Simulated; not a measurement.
# 3-layer 1T-MnSe2 (AA) in a perpendicular field, part 2 of 4

What dipole does a perpendicular field induce in the 3-layer 1T-MnSe2 (AA)? A positive field points along +c.

Plane-wave DFT, PBE-D3(BJ), built-in PAW.

So far. Step 2 (Relaxation): The lattice constant a goes from 3.490 to 3.440 Å.

## Step 3: Single point, field 0

A sawtooth potential applies the field, turning back in the middle of the vacuum. With the dipole correction the typed value is the field outside the slab. The induced dipole is small, so the SCF threshold is tight.

The cell differs from the one that the last finished run ended in (c 60.582 → 32.432 Å).

Input file input.yaml:

```yaml
crystal:
  lattice:
    - [3.4395975368, 0.0, 0.0]
    - [-1.7197987684, 2.9787788457, 0.0]
    - [0.0, 0.0, 32.4316687818]
  atoms:
    - { symbol: Se, position: [0.6666666667, 0.3333333333, 0.2775065341], spin: -0.06 }
    - { symbol: Mn, position: [0.0, 0.0, 0.3222963936], spin: 2.72 }
    - { symbol: Se, position: [0.3333333333, 0.6666666667, 0.3663745381], spin: -0.06 }
    - { symbol: Se, position: [0.6666666667, 0.3333333333, 0.4557860223], spin: -0.06 }
    - { symbol: Mn, position: [0.0, 0.0, 0.5], spin: 2.7 }
    - { symbol: Se, position: [0.3333333333, 0.6666666667, 0.5442139777], spin: -0.06 }
    - { symbol: Se, position: [0.6666666667, 0.3333333333, 0.6336254619], spin: -0.06 }
    - { symbol: Mn, position: [0.0, 0.0, 0.6777036064], spin: 2.72 }
    - { symbol: Se, position: [0.3333333333, 0.6666666667, 0.7224934659], spin: -0.06 }
magnetization:
  spin_polarized: true
kpoints:
  mp_grid: { grid: [18, 18, 1] }
  band_path:
    path: [[0, 0, 0], [0.5, 0, 0], [0.33333333, 0.33333333, 0], [0, 0, 0]]
    npoints: 16
hamiltonian:
  xc: pbe
  dispersion: d3bj
scf:
  occupations: { method: fermi_dirac, width: 0.02585 }
  convergence: { dr2_threshold: 1.0e-10 }
efield:
  axis: 3
  dipole_correction: true
  ramp_position: 0.97
  ramp_width: 0.06
  amplitude: 0
output:
  dos: { projected: true, e_range: [-6, 5] }
  bader: true
  write_potential: true
  write_density: true
  volumetric_format: npy
  elf: true
```

On the command line:

```console
$ dft run input.yaml --threads 4 --pin off --max-ram 12288MiB --backend cpu --events-out ev --progress --plain --runs-dir out
```

Numbers of over 12 decimals in the logs are rounded to 6 here.

The log of the run:

```text
[...]
Crystal: 9 atoms, lattice volume = 332.288 Å³
Basis set: ecut = 420 eV, 6469 PW (Γ)
Bands: 90, of which v1, the nominal top of the filled ones, is band 71 counted from 1 (70 counted from 0)
Symmetry: 6 space group operations
k-points: 37 of 324 (time reversal used)
[...]
Starting moments: Σ|m| = 8.5 μB on 9 of 9 sites
[...]
SCF iter   1: F=—  HF=-44514.132250 eV  |F-HF|=—  |Δ(HF+E_count)|=         —  Δρ=1.83e-2 (↑1.77e-2 ↓1.83e-2)  dr2=2.25e0  dr2_m=6.38e-1  M=7.836 μB ∫|m|=9.287 μB  β_m=1.00  ethr=1.56e-3  p=0.000 e·Å  D=7.45e-14 V/Å  ΔV_dip=-0.00 eV  dr2_dipole=1.25e-11  V_vac-E_F(+/−)=5.36/5.36 eV  ⟨swp⟩=1.9  Hψ=35762  notcnv=0
[...]
efield: sawtooth ramp at fractional position 0.9700 (set: `efield.ramp_position`, or a place that a band, a saddle search or an elastic batch's reference lends), width 0.0600; the density the first Hamiltonian is built on has a dipole p = 0.000 e·Å; the dipole correction subtracts the counter field D = 7.45e-14 V/Å, which shifts the + side's vacuum level by -0.00 eV against the − side's; the planar-averaged density in the ramp window peaks in size at 1.4e-6 e/Å³
[...]
SCF iter   2: F=—  HF=-44515.544053 eV  |F-HF|=—  |Δ(HF+E_count)|=    1.41e0  Δρ=7.07e-3 (↑6.54e-3 ↓7.07e-3)  dr2=3.89e-1  dr2_m=2.55e-2  M=7.979 μB ∫|m|=9.554 μB  β_m=0.38  ethr=1.56e-3  p=0.000 e·Å  D=2.94e-6 V/Å  ΔV_dip=-0.00 eV  dr2_dipole=3.24e-8  V_vac-E_F(+/−)=4.89/4.89 eV  ⟨swp⟩=3.1  Hψ=13735  notcnv=0  defer=238
density mixer auto → msr1: a metal under ldos (density of states about μ 0.97 of a free-electron gas's, 90 screened modes)
SCF iter   3: F=—  HF=-44517.206538 eV  |F-HF|=—  |Δ(HF+E_count)|=    1.66e0  Δρ=3.84e-3 (↑3.56e-3 ↓3.84e-3)  dr2=6.36e-2  dr2_m=1.75e-2  M=8.075 μB ∫|m|=9.566 μB  β_m=0.61  ethr=2.76e-4  p=0.000 e·Å  D=9.88e-9 V/Å  ΔV_dip=-0.00 eV  dr2_dipole=5.48e-9  V_vac-E_F(+/−)=4.84/4.84 eV  ⟨swp⟩=3.0  Hψ=10111  notcnv=0  defer=672
[...]
SCF iter  14: F=-44517.952948 eV  HF=-44517.952948 eV  |F-HF|=0.00e0  |Δ(HF+E_count)|=  8.00e-11  Δρ=3.02e-8 (↑1.93e-8 ↓3.02e-8)  dr2=1.05e-11  dr2_m=6.69e-13  M=8.143 μB ∫|m|=9.351 μB  ethr=1.00e-12  p=-0.000 e·Å  D=-5.74e-10 V/Å  ΔV_dip=0.00 eV  dr2_dipole=3.71e-15  V_vac-E_F(+/−)=5.07/5.07 eV  ⟨swp⟩=10.6  Hψ=25573  notcnv=0
SCF 1 converged in 14 iterations: F = -44517.952948 eV  dr2 = 1.05e-11
[...]
NSCF: frozen V_eff on 49 k-points
efield: sawtooth ramp at fractional position 0.9700 (kept from the solve that this one continues, or follows in the run), width 0.0600; the density the first Hamiltonian is built on has a dipole p = -0.000 e·Å; the dipole correction subtracts the counter field D = -5.74e-10 V/Å, which shifts the + side's vacuum level by +0.00 eV against the − side's; the planar-averaged density in the ramp window peaks in size at 1.3e-6 e/Å³
SCF converged after 14 iterations
Magnetization: 8.1434 μB (74.5717 up, 66.4283 down)
Absolute magnetization: 9.3277 μB (∫|ρ↑−ρ↓|, with the PAW one-centre terms)
[...]
Per-site moments (μB) at R_I (Å): [(-0.061745, 1.014925), (2.713644, 1.009333), (-0.062630, 1.009333), (-0.062379, 1.010396), (2.698396, 1.010396), (-0.062379, 1.010396), (-0.062630, 1.009333), (2.713644, 1.009333), (-0.061745, 1.014925)]
Free energy (F): -44517.952948 eV
[...]
Internal energy: -44517.944046 eV  (E = F + TS)
E sigma→0 (E₀):  -44517.948497 eV
Entropy (-TS):   -0.008903 eV (-0.989 meV/atom)
Fermi energy:    3.426341 eV
Dipole field:    D = 0.000000 V/Å  (p = 0.000000 e·Å, saw-weighted, corrected)
Work function:   Φ+ = 5.0739 eV   Φ− = 5.0740 eV
Levels:          The Fermi level and band energies are counted from a zero that moves with the ramp; work functions are not
[...]
--- Band table (eV; the first three rows and the last of 74) ---
  k-point 0 ↑: bands = [... 67 lower, 2.4868, 3.3124, 3.6575, 3.6575, 3.7804, 3.7804, 3.8360, 3.8360, ... 15 higher]
  k-point 1 ↑: bands = [... 67 lower, 2.4331, 3.2175, 3.5683, 3.6126, 3.6181, 3.7148, 3.7454, 3.8078, ... 15 higher]
  k-point 2 ↑: bands = [... 67 lower, 2.3085, 2.8913, 3.1094, 3.4192, 3.4982, 3.5421, 3.6353, 3.7129, ... 15 higher]
  k-point 36 ↓: bands = [... 67 lower, 4.1288, 4.1292, 4.3486, 4.3486, 4.4412, 4.4412, 4.5393, 4.5393, ... 15 higher]
--- Bader charges: 9 sites ---
  site symbol  charge [e]  shift [e]    m [muB]
     0     Se     -0.4868     0.0010    -0.0647
     1     Mn      0.9683     0.0020     2.8554
     2     Se     -0.4817     0.0010    -0.0683
     3     Se     -0.4793     0.0010    -0.0693
     4     Mn      0.9588     0.0020     2.8372
     5     Se     -0.4793     0.0010    -0.0693
     6     Se     -0.4817     0.0010    -0.0683
     7     Mn      0.9683     0.0020     2.8554
     8     Se     -0.4868     0.0010    -0.0647
  estimated error of the sums over rays = 6.6e-4 e
```

It took 5.3 min on 4 threads of Arm Neoverse N1, shared host; peak memory 2.5 GiB.

In the SCF lines HF is the Harris–Foulkes energy and dr2 the Hartree energy of the density residual, in eV; the loop may stop once dr2 is under the threshold and the program's other checks hold. Hψ counts applications of the Hamiltonian.

Numbers from this step:

- energy at zero smearing: -44517.9485 eV
- total moment: 8.143 μB
- work function, upper face: 5.074 eV
- dipole along the normal: 1.16e-7 e·Å

Running mean over a fixed 2.7 Å (it still follows the layers) of the planar mean; the ramp of the sawtooth is left out. Table of electron's electrostatic potential energy less the Fermi level by z:

```tsv
z (Å)	electron's electrostatic potential energy less the Fermi level (eV)
3.5	5.07
4.0	5.07
4.5	5.07
5.0	5.07
5.5	5.06
6.0	5.02
6.5	4.86
7.0	4.11
7.5	2.60
8.0	0.847
8.5	-1.08
9.0	-3.46
9.5	-5.73
10.0	-6.63
10.5	-6.79
11.0	-6.59
11.5	-5.47
12.0	-3.13
12.5	-1.15
13.0	-0.394
13.5	-0.331
14.0	-0.757
14.5	-2.36
15.0	-4.76
15.5	-6.41
16.0	-6.84
16.5	-6.81
17.0	-6.29
17.5	-4.43
18.0	-2.07
18.5	-0.650
19.0	-0.317
19.5	-0.440
20.0	-1.36
20.5	-3.47
21.0	-5.71
21.5	-6.65
22.0	-6.79
22.5	-6.57
23.0	-5.48
23.5	-3.11
24.0	-0.805
24.5	1.10
25.0	2.82
25.5	4.28
26.0	4.89
26.5	5.03
27.0	5.06
27.5	5.07
28.0	5.07
28.5	5.07
29.0	5.07
```

The density of states has structure finer than the step of the table below, so its rows give means over 0.25 eV, whole bins alone (the curve runs from -6 to 1.99 eV). Peaks (eV: height): total -3.770: 15.2, -3.680: 22.6, -2.750: 15.7, -2.640: 15.2, -2.280: 14.3, 0.890: 20.3, 1.170: 19.3; up -3.820: 9.40, -3.770: 12.7, -3.680: 20.1, -2.860: 7.70, -2.280: 10.8, -2.110: 9.30, -1.810: 8.38; down -4.950: 7.45, -2.750: 9.39, -2.640: 9.98, 0.290: 7.77, 0.950: 16.9, 1.030: 12.3, 1.170: 14.7.

The density of states by energy, zero at the Fermi level; means over each step; values in states/eV a cell:

```tsv
energy (eV)	total	up	down
-5.75	3.50	1.98	1.51
-5.50	4.93	3.06	1.87
-5.25	7.15	4.41	2.74
-5.00	7.59	3.22	4.37
-4.75	8.50	4.62	3.89
-4.50	6.35	2.78	3.57
-4.25	6.08	3.34	2.74
-4.00	6.86	5.05	1.82
-3.75	13.3	10.7	2.52
-3.50	7.56	4.63	2.93
-3.25	7.33	3.62	3.71
-3.00	11.6	5.37	6.25
-2.75	14.0	5.94	8.11
-2.50	10.00	5.32	4.68
-2.25	11.9	8.14	3.72
-2.00	9.31	5.80	3.52
-1.75	9.53	5.59	3.94
-1.50	8.20	5.04	3.16
-1.25	6.52	4.49	2.03
-1.00	4.67	3.10	1.57
-0.75	3.15	2.21	0.938
-0.50	2.72	1.73	0.994
-0.25	2.47	1.53	0.936
0.00	4.02	1.37	2.65
0.25	7.52	2.14	5.38
0.50	5.56	2.32	3.25
0.75	7.75	3.58	4.17
1.00	16.3	3.16	13.1
1.25	11.0	4.80	6.17
1.50	7.60	5.89	1.71
1.75	5.91	2.40	3.52
```

Projected DOS per atom over height of the atomic layer and energy from the Fermi level. Layers: Se Mn Se Se Mn Se Se Mn Se from below.

Ten even steps from '0' (0.21 states/eV) to '9' (3.74 states/eV), each cell a mean:
```
020020020
121121121
191181191
040050040
030030030
010010010
000000000
000000000
101000101
111111111
221222122
151151151
251141152
252252252
121121121
141242141
121121121
111111111
212101212
102212201
001101100
000000000
```
Columns: height of the atomic layer (Å) from 9 to 23.4 (not evenly spaced); rows upwards: energy from the Fermi level (eV) from -5.96 to 1.96.

Projected DOS per atom, spin up over height of the atomic layer and energy from the Fermi level. Layers: Se Mn Se Se Mn Se Se Mn Se from below.

Values in states/eV, 22 rows by 9 columns, each cell a mean:
```
0.22 0.15 0.22 0.23 0.17 0.23 0.22 0.15 0.22
0.60 0.57 0.61 0.68 0.65 0.68 0.61 0.57 0.60
0.37 0.44 0.43 0.33 0.35 0.33 0.43 0.44 0.37
0.34 0.44 0.35 0.28 0.36 0.28 0.35 0.44 0.34
0.26 0.25 0.20 0.23 0.32 0.23 0.20 0.25 0.26
0.19 0.06 0.19 0.27 0.09 0.27 0.19 0.06 0.19
0.21 0.09 0.20 0.23 0.11 0.23 0.20 0.09 0.21
0.28 0.19 0.26 0.24 0.18 0.24 0.26 0.19 0.28
0.43 0.39 0.43 0.34 0.39 0.34 0.43 0.39 0.43
0.49 0.69 0.47 0.42 0.66 0.42 0.47 0.69 0.49
0.50 0.99 0.36 0.43 0.99 0.43 0.36 0.99 0.50
0.35 1.87 0.26 0.30 1.90 0.30 0.26 1.87 0.35
0.31 1.24 0.29 0.27 1.21 0.27 0.29 1.24 0.31
0.33 1.26 0.32 0.38 1.31 0.38 0.32 1.26 0.33
0.27 0.72 0.28 0.27 0.70 0.27 0.28 0.72 0.27
0.58 1.78 0.60 0.59 1.67 0.59 0.60 1.78 0.58
0.35 0.97 0.42 0.39 1.03 0.39 0.42 0.97 0.35
0.32 0.43 0.23 0.31 0.51 0.31 0.23 0.43 0.32
0.60 0.49 0.47 0.39 0.34 0.39 0.47 0.49 0.60
0.47 0.36 0.54 0.56 0.37 0.56 0.54 0.36 0.47
0.23 0.29 0.44 0.39 0.31 0.39 0.44 0.29 0.23
0.16 0.18 0.26 0.26 0.20 0.26 0.26 0.18 0.16
```
Columns: height of the atomic layer (Å) from 9 to 23.4 (not evenly spaced); rows upwards: energy from the Fermi level (eV) from -5.96 to 1.96.

Projected DOS per atom, spin down over height of the atomic layer and energy from the Fermi level. Layers: Se Mn Se Se Mn Se Se Mn Se from below.

Ten even steps from '_' (0.05 states/eV) to '@' (3.30 states/eV), each cell a mean:
```
__::____::____::__
__..____..____..__
__@@____%%____@@__
__==____++____==__
__--____--____--__
__::____::____::__
__________________
__________________
__________________
..__..______..__..
..__....__....__..
..__....__....__..
::::..........::::
::::::::::::::::::
..__....__....__..
______..__..______
__________________
..__....__....__..
..__....__....__..
____....__....____
__________________
__________________
```
Columns: height of the atomic layer (Å) from 9 to 23.4 (not evenly spaced); rows upwards: energy from the Fermi level (eV) from -5.96 to 1.96.

Deep bands are left out, so band numbers here count from the lowest band kept and differ from the log's. Electronic bands along the path, in eV, zero at the Fermi level; # counts the bands kept:

```tsv
point	up #23	up #25	up #26	up #27	down #13	down #19	down #20	down #21
Γ	0.23	0.35	0.41	0.41	0.03	0.18	0.18	0.30
halfway	-1.03	-0.55	-0.40	-0.30	-1.66	0.01	0.06	0.07
M	-1.84	-1.67	-1.66	-1.56	-2.69	-0.28	-0.20	-0.16
halfway	-1.90	-1.61	-1.40	-1.29	-2.74	0.32	0.41	0.48
K	-1.77	-1.61	-1.45	-1.45	-2.83	0.66	0.70	0.70
halfway	-1.33	-1.00	-0.59	-0.26	-2.17	0.34	0.41	0.44
Γ	0.23	0.35	0.41	0.41	0.03	0.18	0.18	0.30
```

Spin density in the ca plane at fractional y = 0.000, with atoms of Mn within 0.2 Å of it.

Values in e/Å³, 5 rows by 16 columns, each cell a mean:
```
0.0 0.0 0.0 0.0 0.0 0.0 0.0 0.0 1.1 0.6 0.0 0.0 0.0 0.1 1.5 0.2
0.0 0.0 0.0 0.0 0.0 0.0 0.0 0.0 0.1 0.0 0.0 0.0 0.0 0.0 0.1 0.0
0.0 0.0 0.0 0.0 0.0 0.0 0.0 0.0 0.0 0.0 0.0 0.0 0.0 0.0 0.0 0.0
0.0 0.0 0.0 0.0 0.0 0.0 0.0 0.0 0.1 0.1 0.0 0.0 0.0 0.0 0.2 0.0
0.0 0.0 0.0 0.0 0.0 0.0 0.0 0.0 1.8 1.1 0.0 0.0 0.0 0.1 2.4 0.4
```
Columns run along c (16.0 Å, from fractional 0.05 to 0.55 of the cell), rows up along a (3.4 Å). Atoms in or near the plane, at fractional coordinates: Mn at (0.32, 0.00), Mn at (0.50, 0.00).

Electrostatic potential energy in the ca plane at fractional y = 0.000, with atoms of Mn within 0.2 Å of it. With pseudopotentials it is smooth inside the atoms' cores, unlike the true potential.

Ten even steps from '0' (-45 eV) to '9' (9 eV), each cell a mean:
```
99999999999999999999984000489999999997200168
99999999999999999999987424789999999998632579
99999999999999999999888878888999999888887888
99999999999999999998788999887899998878899987
99999999999999999998778999877899998778899987
99999999999999999998888888888899999888888888
99999999999999999999988656889999999998765788
99999999999999999999985101689999999998400278
99999999999999999999983000489999999997100058
```
Columns run along c (16.0 Å, from fractional 0.05 to 0.55 of the cell; values clipped at the 3rd and 97th percentile), rows up along a (3.4 Å). Atoms in or near the plane, at fractional coordinates: Mn at (0.32, 0.00), Mn at (0.50, 0.00).

Valence density in the ca plane at fractional y = 0.000, with atoms of Mn within 0.2 Å of it. It is the smooth field of the valence electrons, not physical close to the nuclei.

Ten steps, logarithmic in the rise over the least value, from '0' (0 e/Å³) to '9' (24 e/Å³), each cell a mean:
```
00000000000000000000014797410000000011589631
00000000000000000000112454211000000111245321
00000000000000000001111111111100001111111111
00000000000000000011221111122110001222111112
00000000000000000012221111122210001222111112
00000000000000000011221111122110001121111112
00000000000000000001111232111100000111223211
00000000000000000000113676311000000011467521
00000000000000000000015898410000000012699731
```
Columns run along c (16.0 Å, from fractional 0.05 to 0.55 of the cell), rows up along a (3.4 Å). Atoms in or near the plane, at fractional coordinates: Mn at (0.32, 0.00), Mn at (0.50, 0.00).

The work function of the upper face is 5.07 eV.

## Step 4: Atoms held, field 0.05 V/Å

input.yaml, as its differences from that of step 3:

```diff
@@ -33,6 +33,4 @@
   ramp_width: 0.06
-  amplitude: 0
+  amplitude: 0.05
 output:
-  dos: { projected: true, e_range: [-6, 5] }
-  bader: true
   write_potential: true
@@ -40,2 +38 @@
   volumetric_format: npy
-  elf: true
```

The log of the run:

```text
[...]
Crystal: 9 atoms, lattice volume = 332.288 Å³
Basis set: ecut = 420 eV, 6469 PW (Γ)
Bands: 90, of which v1, the nominal top of the filled ones, is band 71 counted from 1 (70 counted from 0)
Symmetry: 6 space group operations
k-points: 37 of 324 (time reversal used)
[...]
Starting moments: Σ|m| = 8.5 μB on 9 of 9 sites
[...]
k-point 1 ↑: bands = [... 67 lower, 2.4331, 3.2174, 3.5683, 3.6125, 3.6180, 3.7148, 3.7453, 3.8078, ... 15 higher]
  k-point 2 ↑: bands = [... 67 lower, 2.3084, 2.8912, 3.1093, 3.4191, 3.4981, 3.5421, 3.6352, 3.7128, ... 15 higher]
  k-point 36 ↓: bands = [... 67 lower, 4.1276, 4.1303, 4.3485, 4.3486, 4.4409, 4.4413, 4.5386, 4.5399, ... 15 higher]
[key lines of the parts left out:]
SCF converged after 14 iterations
Magnetization: 8.1434 μB (74.5717 up, 66.4283 down)
Free energy (F): -44517.954131 eV
Fermi energy:    3.426258 eV
Dipole field:    D = 0.025763 V/Å  (p = 0.047311 e·Å, saw-weighted, corrected)
```

Wall time 4.7 min (4 threads); peak memory 2.5 GiB.

The dipole is 0.0473 e·Å.

## Step 5: Atoms held, field -0.05 V/Å

input.yaml, as its differences from that of step 4:

```diff
@@ -33,3 +33,3 @@
   ramp_width: 0.06
-  amplitude: 0.05
+  amplitude: -0.05
 output:
```

The log of the run:

```text
[...]
Crystal: 9 atoms, lattice volume = 332.288 Å³
Basis set: ecut = 420 eV, 6469 PW (Γ)
Bands: 90, of which v1, the nominal top of the filled ones, is band 71 counted from 1 (70 counted from 0)
Symmetry: 6 space group operations
k-points: 37 of 324 (time reversal used)
[...]
Starting moments: Σ|m| = 8.5 μB on 9 of 9 sites
[...]
k-point 1 ↑: bands = [... 67 lower, 2.4331, 3.2174, 3.5683, 3.6125, 3.6180, 3.7148, 3.7453, 3.8078, ... 15 higher]
  k-point 2 ↑: bands = [... 67 lower, 2.3084, 2.8912, 3.1093, 3.4191, 3.4981, 3.5421, 3.6352, 3.7128, ... 15 higher]
  k-point 36 ↓: bands = [... 67 lower, 4.1276, 4.1303, 4.3485, 4.3486, 4.4409, 4.4413, 4.5386, 4.5399, ... 15 higher]
[key lines of the parts left out:]
SCF converged after 14 iterations
Magnetization: 8.1434 μB (74.5717 up, 66.4283 down)
Free energy (F): -44517.954131 eV
Fermi energy:    3.426258 eV
Dipole field:    D = -0.025763 V/Å  (p = -0.047310 e·Å, saw-weighted, corrected)
```

Elapsed: 4.8 min, on 4 threads; peak memory 2.5 GiB; 19 min of CPU time.

The dipole is -0.0473 e·Å.

## Step 6: Single point, field 0.1 V/Å

input.yaml, as its differences from that of step 5:

```diff
@@ -31,5 +31,5 @@
   dipole_correction: true
-  ramp_position: 0.97
-  ramp_width: 0.06
-  amplitude: -0.05
+  ramp_position: 0.9661
+  ramp_width: 0.0678
+  amplitude: 0.1
 output:
```

The log of the run:

```text
[...]
Crystal: 9 atoms, lattice volume = 332.288 Å³
Basis set: ecut = 420 eV, 6469 PW (Γ)
Bands: 90, of which v1, the nominal top of the filled ones, is band 71 counted from 1 (70 counted from 0)
Symmetry: 6 space group operations
k-points: 37 of 324 (time reversal used)
[...]
Starting moments: Σ|m| = 8.5 μB on 9 of 9 sites
[...]
k-point 1 ↑: bands = [... 67 lower, 2.4328, 3.2172, 3.5680, 3.6122, 3.6177, 3.7146, 3.7449, 3.8077, ... 15 higher]
  k-point 2 ↑: bands = [... 67 lower, 2.3082, 2.8909, 3.1091, 3.4189, 3.4979, 3.5419, 3.6349, 3.7127, ... 15 higher]
  k-point 36 ↓: bands = [... 67 lower, 4.1260, 4.1313, 4.3482, 4.3483, 4.4405, 4.4413, 4.5378, 4.5404, ... 15 higher]
[key lines of the parts left out:]
SCF converged after 15 iterations
Magnetization: 8.1434 μB (74.5717 up, 66.4283 down)
Free energy (F): -44517.957680 eV
Fermi energy:    3.426010 eV
Dipole field:    D = 0.051528 V/Å  (p = 0.094624 e·Å, saw-weighted, corrected)
```

Wall time 5 min (4 threads); peak memory 2.5 GiB.

The dipole is 0.0946 e·Å.

## Step 7: Atoms held, field 0.2 V/Å

input.yaml, as its differences from that of step 6:

```diff
@@ -33,3 +33,3 @@
   ramp_width: 0.0678
-  amplitude: 0.1
+  amplitude: 0.2
 output:
```

The log of the run:

```text
[...]
Crystal: 9 atoms, lattice volume = 332.288 Å³
Basis set: ecut = 420 eV, 6469 PW (Γ)
Bands: 90, of which v1, the nominal top of the filled ones, is band 71 counted from 1 (70 counted from 0)
Symmetry: 6 space group operations
k-points: 37 of 324 (time reversal used)
[...]
Starting moments: Σ|m| = 8.5 μB on 9 of 9 sites
[...]
k-point 1 ↑: bands = [... 67 lower, 2.4319, 3.2162, 3.5669, 3.6110, 3.6166, 3.7140, 3.7435, 3.8073, ... 15 higher]
  k-point 2 ↑: bands = [... 67 lower, 2.3073, 2.8898, 3.1083, 3.4178, 3.4968, 3.5410, 3.6336, 3.7121, ... 15 higher]
  k-point 36 ↓: bands = [... 67 lower, 4.1224, 4.1330, 4.3471, 4.3473, 4.4390, 4.4406, 4.5358, 4.5409, ... 15 higher]
[key lines of the parts left out:]
SCF converged after 14 iterations
Magnetization: 8.1435 μB (74.5718 up, 66.4282 down)
Free energy (F): -44517.971874 eV
Fermi energy:    3.425017 eV
Dipole field:    D = 0.103062 V/Å  (p = 0.189257 e·Å, saw-weighted, corrected)
```

It took 4.8 min on 4 threads; peak memory 2.5 GiB.

The dipole is 0.189 e·Å.

(Continued in part 3 of 4.)

[Logs are printed without paths, hosts, clocks, repeated set-up lines and the standing remarks that a program may print on its own settings, such as how far it seeks lower states.]

[Hosts, paths, dates, database ids (printed as entryN), source tags and the programs' standing remarks are cut or masked in the printed files.]

[Maps of the electrostatic potential energy from the program leave out the sawtooth potential of an applied field or a dipole correction, so their vacuum need not be flat; planar profiles and work functions include it.]
